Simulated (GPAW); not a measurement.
Records of electronic-structure calculations.

```cif
data_al3inas4
_symmetry_space_group_name_H-M 'P 1'
_symmetry_Int_Tables_number 1
_cell_length_a 8.1462
_cell_length_b 8.1462
_cell_length_c 8.1462
_cell_angle_alpha 60.000
_cell_angle_beta 60.000
_cell_angle_gamma 60.000
_cell_volume 382.26
loop_
_atom_site_label
_atom_site_type_symbol
_atom_site_fract_x
_atom_site_fract_y
_atom_site_fract_z
_atom_site_occupancy
Al1 Al 0.99971 0.99907 0.00164 1
As2 As 0.13043 0.10959 0.13053 1
Al3 Al 0.99966 0.00220 0.49976 1
As4 As 0.12532 0.12344 0.62697 1
In5 In 0.00178 0.50024 0.00022 1
As6 As 0.13071 0.62911 0.13272 1
Al7 Al 0.99874 0.49745 0.50203 1
As8 As 0.11241 0.63740 0.61325 1
Al9 Al 0.49974 0.00125 0.00024 1
As10 As 0.62514 0.12386 0.12633 1
Al11 Al 0.50024 0.99982 0.50117 1
As12 As 0.63036 0.10991 0.63085 1
Al13 Al 0.49989 0.49790 0.99943 1
As14 As 0.61459 0.63640 0.11117 1
In15 In 0.49995 0.50053 0.49834 1
As16 As 0.62952 0.62971 0.63024 1
_calc_subject 'Core-hole calculation of the As K edge in zinc-blende (AlAs)₁₋ₓ(InAs)ₓ at x = 0.25'
_calc_method 'X-ray absorption from dipole matrix elements to empty bands, plane-wave PAW PBE (and 2 further levels or steps)'
_calc_program 'GPAW 26.7.0'
_calc_settings_of_one_run 'absorber element As, edge K, core hole XCH, cutoff 400 eV, 3×3×3 k-mesh, smearing width 0.04 eV, charge keyword -1 e, hole distance 8.146 Å, k mesh spectrum 4×4×4, empty bands 195, core width tabulated 2.14 eV'
_calc_cost '6 runs, 19 min in all on 4 MPI ranks of Arm Neoverse V2, shared host (the runs of this entry)'
_calc_absorber_and_edge 'As K, atom 2 of the ground-state input (counted from 1)'
_calc_surroundings '3 Al at 2.46 Å and 1 In at 2.60 Å (distorted tetrahedral)'
_calc_highest_intensity_below_24_ev '4.2 eV above the zero, height 1.39'
```

[Logs are printed without paths, hosts, clocks, repeated set-up lines and the standing remarks that a program may print on its own settings, such as how far it seeks lower states.]

[Hosts, paths, dates, database ids (printed as entryN), source tags and the programs' standing remarks are cut or masked in the printed files.]

[Lists of maxima count a maximum above −3 eV only where it reaches 4 % of the highest in the window and stands out from its surroundings by 2 % of it (1.5 % where it reaches 55 %); shoulders and weaker maxima are passed over, and of the rest the first, up to two pre-edge ones and the few strongest are named.]
